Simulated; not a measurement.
# Deformation potentials of Zr2CO2 (MXene monolayer) by GW, part 3 of 3

Aim: how the gap of Zr2CO2 (MXene monolayer) follows strain, by a semilocal functional, a hybrid and G0W0.

A semilocal functional, HSE06 and G0W0, plane waves, PAW. Known limits of the many-body steps: not at the basis limit; coarse mesh for a sheet; no spin-orbit coupling.

So far. Step 13 (Biaxial in xy -4.0 %: HSE06): The gap stands +0.69 eV against PBE. Step 14 (Uniaxial along x -3.0 %: PBE): The gap is indirect, with the least direct gap 0.93 eV higher.

## Step 15: Uniaxial along x -3.0 %: G0W0

This step: G0W0 on PBE, plane waves, PAW; PAW set soft_1.

File input.yaml:

```yaml
crystal:
  lattice:
    - [3.2082313282, 0.0, 0.0]
    - [-1.6041156641, 2.8643400324, 0.0]
    - [0.0, 0.0, 32.5]
  atoms:
    - { symbol: C, position: [0.0, 0.0, 0.5] }
    - { symbol: Zr, position: [0.3365781665, 0.673156333, 0.5432329223] }
    - { symbol: Zr, position: [0.6634218335, 0.326843667, 0.4567670777] }
    - { symbol: O, position: [0.6650329139, 0.3300658279, 0.572245274] }
    - { symbol: O, position: [0.3349670861, 0.6699341721, 0.427754726] }
  periodic: [true, true, false]
kpoints:
  mp_grid: { grid: [6, 6, 1] }
hamiltonian:
  xc: pbe
  pseudopotentials: { kind: paw, paw: { folder: soft_1 } }
scf:
  occupations: { method: fixed }
gw:
  n_empty_bands: 324
  ecut_chi: 60.0
  qp_bands: [v2, c2]
  qp_kpoints: band_edges
  screening: { model: contour_deformation }
```

The run is started by

```
dft run input.yaml --threads 8 --pin off --max-ram 17510MiB --backend cpu --events-out ev --progress --plain --runs-dir out
```

Numbers of over 12 decimals in the logs are rounded to 6 here.

The program printed:

```text
[...]
Crystal: 5 atoms, lattice volume = 298.658 Å³
Basis set: ecut = 420 eV, 5949 PW (Γ)
Bands: 25, of which v1, the nominal top of the filled ones, is band 20 counted from 1 (19 counted from 0)
Symmetry: 4 space group operations
[...]
k-points: 13 of 36
[...]
2    22     -2.2571   -11.0123    -5.2102   -17.1898  0.7092    -1.2392    -1.2897  root
[...]
11    19     -6.8070   -19.8611     2.8538   -16.8936  0.7086    -6.9212    -6.9207  root
    11    20     -6.4345   -18.8941     2.2740   -16.5640  0.7150    -6.4907    -6.4906  root
    11    21     -4.5211   -12.4844    -3.3764   -16.6416  0.7324    -3.7145    -3.7403  root
    11    22     -2.3026   -10.9948    -5.2388   -17.1880  0.7095    -1.2933    -1.3483  root
[key lines of the parts left out:]
SCF converged after 11 iterations
Free energy (F): -9759.617342 eV
Fermi energy:    -5.331900 eV
```

Elapsed: 93 s, on 8 threads of Arm Neoverse V1, shared host; peak memory 3 GiB.

Numbers from this step:

```yaml
bands_summed: 344
plane_waves_in_the_screening_matrix: 301
g0w0_gap_on_the_mesh: 1.379 eV
k_of_the_valence_top: 0, 0, 0
k_of_the_conduction_bottom: 0, -0.5, 0
starting_gap_on_the_mesh: 0.6789 eV
least_direct_g0w0_gap_on_the_computed_points: 2.421 eV
```

The gap on the mesh goes from 0.68 eV to 1.38 eV, a correction of +0.70 eV. Between the two edge states, bare exchange in place of the xc potential would open the gap by 5.90 eV, and correlation takes back 5.20 eV.

## Step 16: Uniaxial along x -3.0 %: PBE+SOC

This step: DFT, PBE with spin-orbit coupling, plane waves, PAW; PAW set soft_1.

Changes to input.yaml since step 15:

```diff
@@ -14,12 +14,15 @@
   mp_grid: { grid: [6, 6, 1] }
+  band_path:
+    path: [[0.0, 0.0, 0.0], [0.5, 0.0, 0.0], [0.3333333333, 0.3333333333, 0.0]]
+    npoints: 1
 hamiltonian:
   xc: pbe
-  pseudopotentials: { kind: paw, paw: { folder: soft_1 } }
+  pseudopotentials: { kind: paw_fr, paw: { folder: soft_1 } }
 scf:
-  occupations: { method: fixed }
-gw:
-  n_empty_bands: 324
-  ecut_chi: 60.0
-  qp_bands: [v2, c2]
-  qp_kpoints: band_edges
-  screening: { model: contour_deformation }
+  occupations: { method: fermi_dirac, width: 0.02 }
+  n_extra_bands: 10
+magnetization:
+  noncollinear: true
+  spin_orbit: true
+output:
+  eigenvalues: true
```

The program printed:

```text
[...]
Crystal: 5 atoms, lattice volume = 298.658 Å³
Basis set: ecut = 420 eV, 5949 PW (Γ)
Bands: 50, of which v1, the nominal top of the filled ones, is band 40 counted from 1 (39 counted from 0)
Symmetry: 4 space group operations + 4 with time reversal
[...]
k-points: 13 of 36
Projection manifold: j_resolved (fully-relativistic pseudo-atomic orbitals)
[...]
k-point 0: bands = [... 36 lower, -5.4844, -5.4844, -5.3304, -5.3304, -3.6973, -3.6973, -3.3322, -3.3322, ... 6 higher]
  k-point 1: bands = [... 36 lower, -6.4392, -6.4392, -5.9676, -5.9676, -4.0499, -4.0499, -2.5445, -2.5445, ... 6 higher]
  k-point 2: bands = [... 36 lower, -6.8814, -6.8814, -6.3362, -6.3362, -4.4630, -4.4630, -2.2568, -2.2568, ... 6 higher]
  k-point 12: bands = [... 36 lower, -7.3641, -7.3641, -6.9931, -6.9931, -3.7115, -3.7115, -2.2533, -2.2533, ... 6 higher]
[key lines of the parts left out:]
SCF converged after 10 iterations
Magnetization: |M| = 0.0000 μB,  M = (+0.0000, +0.0000, +0.0000) μB
Free energy (F): -9761.329278 eV
Fermi energy:    -4.991309 eV
```

It took 10 s on 8 threads; peak memory 1.9 GiB.

Numbers from this step:

```yaml
gap: 0.6782 eV
valence_top_at: Γ
conduction_bottom_at: k = (0.000, -0.500, 0.000)
least_direct_gap: 1.608 eV
ionisation_potential_top_face: 5.330 eV
electron_affinity_top_face: 4.652 eV
```

The gap is that of PBE.

## Step 17: Uniaxial along x -3.0 %: HSE06

This step: DFT, HSE06, plane waves, PAW; PAW set soft_1.

Changes to input.yaml since step 16:

```diff
@@ -18,10 +18,7 @@
 hamiltonian:
-  xc: pbe
-  pseudopotentials: { kind: paw_fr, paw: { folder: soft_1 } }
+  xc: hse06
+  pseudopotentials: { kind: paw, paw: { folder: soft_1 } }
 scf:
-  occupations: { method: fermi_dirac, width: 0.02 }
-  n_extra_bands: 10
-magnetization:
-  noncollinear: true
-  spin_orbit: true
+  occupations: { method: fixed }
+  n_extra_bands: 5
 output:
```

The program printed:

```text
[...]
Crystal: 5 atoms, lattice volume = 298.658 Å³
Basis set: ecut = 420 eV, 5949 PW (Γ)
Bands: 25, of which v1, the nominal top of the filled ones, is band 20 counted from 1 (19 counted from 0)
Symmetry: 4 space group operations
[...]
k-points: 13 of 36
[...]
SCF iter   3: F=—  HF=-9759.675171 eV  |F-HF|=—  |Δ(HF+E_count)|=    3.42e0  Δρ=1.22e-2  dr2=3.96e-1  ethr=8.18e-4  ⟨swp⟩=4.2  Hψ=1789  notcnv=0
[...]
k-point 0: bands = [... 16 lower, -10.9437, -7.4501, -6.0343, -5.8830, -3.3460, -2.9416, -2.8478, -1.6948, ... 1 higher]
  k-point 1: bands = [... 16 lower, -10.5712, -7.7307, -7.2120, -6.5386, -3.7766, -2.1162, -2.0388, -1.2770, ... 1 higher]
  k-point 2: bands = [... 16 lower, -10.4682, -8.9541, -7.6813, -6.9896, -4.2821, -1.7315, -1.1754, -0.7220, ... 1 higher]
  k-point 12: bands = [... 16 lower, -10.2682, -8.9625, -8.1362, -7.8439, -3.4266, -1.7400, -1.4446, -0.7747, ... 1 higher]
  the weakly bound empty levels are not read free of the cell's end (exact_exchange)
[key lines of the parts left out:]
Free energy (F): -9764.136920 eV
Fermi energy:    -5.883023 eV
```

The job ended after 47 s (8 threads; peak memory 5.9 GiB).

This step gave:

| Item | Value |
| --- | --- |
| gap | 1.379 eV |
| valence top at | Γ |
| conduction bottom at | k = (0.000, -0.500, 0.000) |
| least direct gap | 2.446 eV |
| ionisation potential (top face) | 5.883 eV |
| electron affinity (top face) | 4.503 eV |

The gap stands +0.70 eV against PBE.

## Step 18: Uniaxial along y -1.0 %: PBE

This step: DFT, PBE, plane waves, PAW; PAW set soft_1.

The cell differs from the one that the last finished run ended in (a 3.208 → 3.307 Å, γ 119.3 → 120.2°).

input.yaml, the sections that differ from step 17:

```yaml
crystal:
  lattice:
    - [3.3074549775, 0.0, 0.0]
    - [-1.6537274887, 2.8356966321, 0.0]
    - [0.0, 0.0, 32.5]
  atoms:
    - { symbol: C, position: [0.0, 0.0, 0.5] }
    - { symbol: Zr, position: [0.3326701626, 0.6653403252, 0.5430567934] }
    - { symbol: Zr, position: [0.6673298374, 0.3346596748, 0.4569432066] }
    - { symbol: O, position: [0.66750084, 0.3350016801, 0.5715589768] }
    - { symbol: O, position: [0.33249916, 0.6649983199, 0.4284410232] }
  periodic: [true, true, false]
hamiltonian:
  xc: pbe
  pseudopotentials: { kind: paw, paw: { folder: soft_1 } }
scf:
  occupations: { method: fermi_dirac, width: 0.02 }
  n_extra_bands: 5
# kpoints, output: as in step 17
```

The program printed:

```text
[...]
Crystal: 5 atoms, lattice volume = 304.816 Å³
Basis set: ecut = 420 eV, 6081 PW (Γ)
Bands: 25, of which v1, the nominal top of the filled ones, is band 20 counted from 1 (19 counted from 0)
Symmetry: 4 space group operations
[...]
k-points: 13 of 36
[...]
--- Band table (eV; the first three rows and the last of 13) ---
  k-point 0: bands = [... 16 lower, -9.5466, -6.5608, -5.3734, -5.3216, -3.5489, -3.4460, -3.0880, -2.1389, ... 1 higher]
  k-point 1: bands = [... 16 lower, -9.1855, -6.8599, -6.2696, -6.0764, -3.8005, -2.7060, -2.5442, -1.8126, ... 1 higher]
  k-point 2: bands = [... 16 lower, -9.1273, -7.8449, -6.6982, -6.4726, -4.2185, -2.0755, -1.8348, -1.3284, ... 1 higher]
  k-point 12: bands = [... 16 lower, -8.9098, -7.8887, -7.2050, -6.9567, -3.6525, -2.1799, -1.9412, -1.3789, ... 1 higher]
[key lines of the parts left out:]
SCF converged after 10 iterations
Free energy (F): -9759.685581 eV
Fermi energy:    -4.885469 eV
```

The job ended after 1.7 s (8 threads; peak memory 0.79 GiB; 11 s of CPU time).

Numbers from this step:

| Quantity | Value |
| --- | --- |
| gap | 0.8865 eV |
| valence top at | Γ |
| conduction bottom at | M |
| least direct gap | 1.773 eV |
| ionisation potential (top face) | 5.321 eV |
| electron affinity (top face) | 4.434 eV |

The gap is indirect, with the least direct gap 0.89 eV higher.

## Step 19: Uniaxial along y -1.0 %: G0W0

This step: G0W0 on PBE, plane waves, PAW; PAW set soft_1.

input.yaml, the sections that differ from step 18:

```yaml
kpoints:
  mp_grid: { grid: [6, 6, 1] }
scf:
  occupations: { method: fixed }
gw:
  n_empty_bands: 324
  ecut_chi: 60.0
  qp_bands: [v2, c2]
  qp_kpoints: band_edges
  screening: { model: contour_deformation }
# crystal, hamiltonian: as in step 18
# output: removed
```

The program printed:

```text
[...]
Crystal: 5 atoms, lattice volume = 304.816 Å³
Basis set: ecut = 420 eV, 6081 PW (Γ)
Bands: 25, of which v1, the nominal top of the filled ones, is band 20 counted from 1 (19 counted from 0)
Symmetry: 4 space group operations
[...]
k-points: 13 of 36
[...]
1    22     -2.7058   -11.4829    -4.8914   -17.3466  0.7194    -1.6839    -1.7335  root
[...]
11    19     -6.7171   -19.8464     2.8465   -16.8787  0.7113    -6.8389    -6.8383  root
    11    20     -6.3363   -18.7511     2.2294   -16.4594  0.7177    -6.3986    -6.3985  root
    11    21     -4.4349   -12.4623    -3.3709   -16.6368  0.7350    -3.6052    -3.6314  root
    11    22     -2.2226   -10.9568    -5.2323   -17.1623  0.7126    -1.1950    -1.2494  root
[key lines of the parts left out:]
SCF converged after 10 iterations
Free energy (F): -9759.685581 eV
Fermi energy:    -5.321440 eV
```

Elapsed: 1.7 min, on 8 threads; peak memory 3 GiB; 13 min of CPU time.

This step gave:

```yaml
bands_summed: 344
plane_waves_in_the_screening_matrix: 317
g0w0_gap_on_the_mesh: 1.633 eV
k_of_the_valence_top: 0, 0, 0
k_of_the_conduction_bottom: -0.5, 0, 0
starting_gap_on_the_mesh: 0.8865 eV
least_direct_g0w0_gap_on_the_computed_points: 2.649 eV
```

The gap on the mesh goes from 0.89 eV to 1.63 eV, a correction of +0.75 eV. Between the two edge states, bare exchange in place of the xc potential would open the gap by 6.01 eV, and correlation takes back 5.26 eV.

## Step 20: Uniaxial along y -1.0 %: PBE+SOC

This step: DFT, PBE with spin-orbit coupling, plane waves, PAW; PAW set soft_1.

Changes to input.yaml since step 19:

```diff
@@ -14,12 +14,19 @@
   mp_grid: { grid: [6, 6, 1] }
+  band_path:
+    path: [[0.0, 0.0, 0.0], [0.5, 0.0, 0.0], [0.3333333333, 0.3333333333, 0.0]]
+    npoints: 1
 hamiltonian:
   xc: pbe
-  pseudopotentials: { kind: paw, paw: { folder: soft_1 } }
+  pseudopotentials: { kind: paw_fr, paw: { folder: soft_1 } }
 scf:
-  occupations: { method: fixed }
-gw:
-  n_empty_bands: 324
-  ecut_chi: 60.0
-  qp_bands: [v2, c2]
-  qp_kpoints: band_edges
-  screening: { model: contour_deformation }
+  occupations: { method: fermi_dirac, width: 0.02 }
+  n_extra_bands: 10
+magnetization:
+  noncollinear: true
+  spin_orbit: true
+output:
+  eigenvalues: true
+  write_density: true
+  write_potential: true
+  elf: true
+  volumetric_format: npy
```

The program printed:

```text
[...]
Crystal: 5 atoms, lattice volume = 304.816 Å³
Basis set: ecut = 420 eV, 6081 PW (Γ)
Bands: 50, of which v1, the nominal top of the filled ones, is band 40 counted from 1 (39 counted from 0)
Symmetry: 4 space group operations + 4 with time reversal
[...]
k-points: 13 of 36
Projection manifold: j_resolved (fully-relativistic pseudo-atomic orbitals)
[...]
k-point 0: bands = [... 36 lower, -5.3783, -5.3783, -5.3174, -5.3174, -3.5499, -3.5499, -3.4477, -3.4477, ... 6 higher]
  k-point 1: bands = [... 36 lower, -6.2705, -6.2705, -6.0756, -6.0756, -3.8001, -3.8001, -2.7068, -2.7068, ... 6 higher]
  k-point 2: bands = [... 36 lower, -6.7014, -6.7014, -6.4682, -6.4682, -4.2179, -4.2179, -2.0763, -2.0763, ... 6 higher]
  k-point 12: bands = [... 36 lower, -7.2050, -7.2050, -6.9537, -6.9537, -3.6518, -3.6518, -2.1802, -2.1802, ... 6 higher]
[key lines of the parts left out:]
SCF converged after 9 iterations
Magnetization: |M| = 0.0000 μB,  M = (+0.0000, +0.0000, +0.0000) μB
Free energy (F): -9761.397413 eV
Fermi energy:    -4.883363 eV
```

Elapsed: 12 s, on 8 threads; peak memory 2.1 GiB.

Numbers from this step:

```yaml
gap: 0.8828 eV
valence_top_at: Γ
conduction_bottom_at: M
least_direct_gap: 1.768 eV
ionisation_potential_top_face: 5.317 eV
electron_affinity_top_face: 4.434 eV
```

The gap is that of PBE.

## Step 21: Uniaxial along y -1.0 %: HSE06

This step: DFT, HSE06, plane waves, PAW; PAW set soft_1.

input.yaml, the sections that differ from step 20:

```yaml
hamiltonian:
  xc: hse06
  pseudopotentials: { kind: paw, paw: { folder: soft_1 } }
scf:
  occupations: { method: fixed }
  n_extra_bands: 5
output:
  eigenvalues: true
# crystal, kpoints: as in step 20
# magnetization: removed
```

The program printed:

```text
[...]
Crystal: 5 atoms, lattice volume = 304.816 Å³
Basis set: ecut = 420 eV, 6081 PW (Γ)
Bands: 25, of which v1, the nominal top of the filled ones, is band 20 counted from 1 (19 counted from 0)
Symmetry: 4 space group operations
[...]
k-points: 13 of 36
[...]
SCF iter   8: F=-9759.688570 eV  HF=-9759.688631 eV  |F-HF|=6.04e-5  |Δ(HF+E_count)|=   5.60e-5  Δρ=1.54e-4  dr2=7.35e-5  ethr=6.45e-7  ⟨swp⟩=3.3  Hψ=811  notcnv=0
[...]
k-point 0: bands = [... 16 lower, -10.7567, -7.2990, -5.9155, -5.8625, -3.1798, -3.0678, -2.7680, -1.5662, ... 1 higher]
  k-point 1: bands = [... 16 lower, -10.3871, -7.5140, -7.0251, -6.6409, -3.4949, -2.2629, -2.1271, -1.2606, ... 1 higher]
  k-point 2: bands = [... 16 lower, -10.3456, -8.7297, -7.4753, -7.1289, -4.0015, -1.5343, -1.2902, -0.7519, ... 1 higher]
  k-point 12: bands = [... 16 lower, -10.1331, -8.8107, -7.9647, -7.7938, -3.3514, -1.6547, -1.4150, -0.7882, ... 1 higher]
  the weakly bound empty levels are not read free of the cell's end (exact_exchange)
[key lines of the parts left out:]
Free energy (F): -9764.188354 eV
Fermi energy:    -5.862509 eV
```

It took 50 s on 8 threads; peak memory 6.4 GiB; 6.1 min of CPU time.

Numbers from this step:

| Quantity | Value |
| --- | --- |
| gap | 1.607 eV |
| valence top at | Γ |
| conduction bottom at | M |
| least direct gap | 2.683 eV |
| ionisation potential (top face) | 5.862 eV |
| electron affinity (top face) | 4.255 eV |

The gap stands +0.72 eV against PBE.

## Step 22: Gaps under strain

Gaps in eV; G0W0 is the start's gap plus the shift on one mesh and one count of bands for all cells.

| strain | PBE | G0W0@PBE | PBE+SOC | HSE06 | change, PBE | change, G0W0@PBE | change, PBE+SOC | change, HSE06 |
| --- | --- | --- | --- | --- | --- | --- | --- | --- |
| unstrained | 0.96 | 1.72 | 0.95 | 1.69 | - | - | - | - |
| biaxial in xy +1.0 % | 1.03 | 1.81 | 1.02 | 1.77 | +0.071 | +0.088 | +0.071 | +0.078 |
| biaxial in xy -4.0 % | 0.59 | 1.20 | 0.58 | 1.28 | −0.367 | −0.521 | −0.365 | −0.407 |
| uniaxial along x -3.0 % | 0.68 | 1.38 | 0.68 | 1.38 | −0.282 | −0.343 | −0.268 | −0.308 |
| uniaxial along y -1.0 % | 0.89 | 1.63 | 0.88 | 1.61 | −0.075 | −0.090 | −0.063 | −0.081 |

## Step 23: What came out

```json
{
  "unstrained": "PBE 0.96, G0W0@PBE 1.72, PBE+SOC 0.95, HSE06 1.69 eV",
  "biaxial in xy +1.0 %": "PBE 1.03, G0W0@PBE 1.81, PBE+SOC 1.02, HSE06 1.77 eV",
  "biaxial in xy -4.0 %": "PBE 0.59, G0W0@PBE 1.20, PBE+SOC 0.58, HSE06 1.28 eV",
  "uniaxial along x -3.0 %": "PBE 0.68, G0W0@PBE 1.38, PBE+SOC 0.68, HSE06 1.38 eV",
  "uniaxial along y -1.0 %": "PBE 0.89, G0W0@PBE 1.63, PBE+SOC 0.88, HSE06 1.61 eV"
}
```

What this shows: Biaxial in xy +1.0 %: the G0W0@PBE gap changes by +0.09 eV. Biaxial in xy -4.0 %: the G0W0@PBE gap changes by −0.52 eV. Uniaxial along x -3.0 %: the G0W0@PBE gap changes by −0.34 eV. Uniaxial along y -1.0 %: the G0W0@PBE gap changes by −0.09 eV. The slope for biaxial xy strain is +0.122 eV for each per cent, between biaxial in xy -4.0 % and biaxial in xy +1.0 %. The slope for uniaxial x strain is +0.114 eV for each per cent, between uniaxial along x -3.0 % and unstrained. The slope for uniaxial y strain is +0.090 eV for each per cent, between uniaxial along y -1.0 % and unstrained. PBE misses the unstrained G0W0@PBE gap by −0.76 eV but its changes by 0.154 eV at most. PBE+SOC misses the unstrained G0W0@PBE gap by −0.78 eV but its changes by 0.156 eV at most. HSE06 misses the unstrained G0W0@PBE gap by −0.04 eV but its changes by 0.114 eV at most. Levels are read on the mesh, at the zone's corners and at the band edges found on the unstrained path, so a valley that moves off them is missed. The count of screening plane waves jumps between cells, which leaves noise of a few hundredths of an eV in G0W0. The mesh in the plane is coarse for a sheet; gap and any exciton binding can still move on denser ones. The many-body steps are scalar-relativistic: spin-orbit coupling is not in them.

[Paths, hosts, dates, memory and timing lines, banners, echoed tables and standing remarks are left out of the program output.]

[Logs are printed without paths, hosts, clocks, repeated set-up lines and the standing remarks that a program may print on its own settings, such as how far it seeks lower states.]

[Runs of the session that timed out or met a known fault of the program may be left out.]

[Cells called generated may have been cut or substituted from an entry of the Crystallography Open Database or the Materials Project.]

[Hosts, paths, dates, database ids (printed as entryN), source tags and the programs' standing remarks are cut or masked in the printed files.]
